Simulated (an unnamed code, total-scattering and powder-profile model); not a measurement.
# ZnGaGePb₂: G(r) from the structure

Space group I4mm (no. 107), a = 5.0699 Å, c = 10.5013 Å.

| site | atom | x | y | z |
| --- | --- | --- | --- | --- |
| 4b | Pb | 0 | 1/2 | 0.3507 |
| 2a | Ge | 1/2 | 1/2 | 0.4871 |
| 2a | Ga | 0 | 0 | 0.2181 |
| 2a | Zn | 1/2 | 1/2 | 0.1150 |

The structure is made up (other elements in a known structure type) and was relaxed with DFT (r2SCAN) in that symmetry; it need not be stable.

Simulated PDF in the usual small-box form: Gaussian pair peaks weighted by bi bj/⟨b⟩² (atomic numbers for X-rays), the baseline −4πρ₀r, resolution damping and a Fourier cut at Qmax. Settings: neutron weights, Uiso Pb 0.0028, Ge 0.0034, Ga 0.0038, Zn 0.0041 Å², no Qmax cut, Qdamp 0.02 Å⁻¹, Qbroad 0.017 Å⁻¹, δ₂ 1 Å², r up to 8.0 Å.

Q: Where are the maxima of G(r), and which pairs make the first ones?

| maximum (Å) | G (Å⁻²) | heaviest pairs near it |
| --- | --- | --- |
| 2.41 | -0.4 | Ge–Ga 2.426 Å, 1 per Ge on average |
| 2.90 | 5.3 | Pb–Ge 2.911 Å, 2 per Pb on average; Pb–Ga 2.892 Å, 2 per Pb on average |
| 3.58 | 3.8 | Pb–Pb 3.585 Å, 4 per Pb on average; Pb–Zn 3.543 Å, 2 per Pb on average |

Weights bi bj/⟨b⟩² an atom pair: Pb–Pb 1.38, Pb–Ge 1.21, Pb–Ga 1.07, Pb–Zn 0.84, Ge–Ge 1.05, Ge–Ga 0.93, Ge–Zn 0.73, Ga–Ga 0.83, Ga–Zn 0.65, Zn–Zn 0.51.

Maxima of clear prominence from the shortest distance on, r in Å (G in Å⁻²): 2.41 (-0.4), 2.90 (5.3), 3.58 (3.8), 4.59 (3.3), 5.07 (1.8), 5.84 (3.6), 6.35 (6.6), 6.84 (2.1), 7.18 (2.5), 7.71 (-1.1).

The run (unnamed code, cell relaxation, r2SCAN, ZnGaGePb2, 5 atoms, k-mesh 8×8×8, cutoff 500 eV) took 2.7 min on 4 threads of Arm Neoverse V1, shared host.

[A formula made up here can match a known compound.]
